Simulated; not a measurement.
```
! title: Simulated STM of Fe monolayer on Ta(100), started antiferromagnetic
! method: plane-wave DFT, PBE, built-in PAW; Tersoff-Hamann images (and 1 further level or step)
! program: unnamed code
! settings of one run: cutoff 420 eV, 14×14×1 k-mesh, Fermi-Dirac occupations, smearing width 0.05 eV, collinear spin, surface Fe monolayer on Ta(100), started antiferromagnetic, biases (-0.3, -1, -2, 0.3, 1, 2) V, heights (3, 4.5) Å, starting moments 0 0 0 0 0 0 0 0 0 0 3 -3 μB
! cost: 4 runs, 2.5 min in all on 4 threads of AMD EPYC 9R45, shared host (the runs of this entry)
! notes: In doubt: warnings of the run leave room for a lower electronic state, so energies may not be the lowest and differences between runs may mislead. The run is spin-polarised, with a total moment of 0.00 μB a cell (absolute 4.68). The program’s warnings: other magnetic order and xc potential rough in thin density. The in-plane cell was held at the value typed in, not relaxed. Spin-orbit coupling is left out, which matters for the bands of elements this heavy. The program flags that a lower electronic or magnetic state may exist in some of these runs, so differences between them are in doubt.
! work function: 4.09 eV
! filled states, sample bias -0.3 V, setpoint the mean density at 3 Å: corrugation 0.13 Å, highest over Fe
! filled states, sample bias -0.3 V, setpoint the mean density at 4.5 Å: corrugation 0.022 Å, highest over Fe
! filled states, sample bias -1 V, setpoint the mean density at 3 Å: corrugation 0.055 Å, highest over Fe
! filled states, sample bias -1 V, setpoint the mean density at 4.5 Å: corrugation 0.0031 Å, too flat to name a site
! filled states, sample bias -2 V, setpoint the mean density at 3 Å: corrugation 0.070 Å, highest over Fe
! filled states, sample bias -2 V, setpoint the mean density at 4.5 Å: corrugation 0.0022 Å, too flat to name a site
! empty states, sample bias +0.3 V, setpoint the mean density at 3 Å: corrugation 0.18 Å, highest over Fe
! empty states, sample bias +0.3 V, setpoint the mean density at 4.5 Å: corrugation 0.051 Å, highest over Fe
! empty states, sample bias +1 V, setpoint the mean density at 3 Å: corrugation 0.17 Å, highest over Fe
! empty states, sample bias +1 V, setpoint the mean density at 4.5 Å: corrugation 0.042 Å, highest over Fe
! empty states, sample bias +2 V, setpoint the mean density at 3 Å: corrugation 0.27 Å, highest over Fe
! empty states, sample bias +2 V, setpoint the mean density at 4.5 Å: corrugation 0.092 Å, highest over Fe
CELL_PARAMETERS angstrom
4.68105 0.00000 0.00000
0.00000 4.68105 0.00000
0.00000 0.00000 25.05304
ATOMIC_POSITIONS crystal
Ta 0.00000 0.50000 0.33928
Ta 0.50000 0.00000 0.33928
Ta 0.00000 0.00000 0.40534
Ta 0.50000 0.50000 0.40534
Ta 0.00000 0.50000 0.47050
Ta 0.50000 0.00000 0.47050
Ta 0.00000 0.00000 0.53731
Ta 0.50000 0.50000 0.53731
Ta 0.00000 0.50000 0.60530
Ta 0.50000 0.00000 0.60530
Fe 0.00000 0.00000 0.64986
Fe 0.50000 0.50000 0.64986
```

[Logs are printed without paths, hosts, clocks, repeated set-up lines and the standing remarks that a program may print on its own settings, such as how far it seeks lower states.]

[Hosts, paths, dates, database ids (printed as entryN), source tags and the programs' standing remarks are cut or masked in the printed files.]
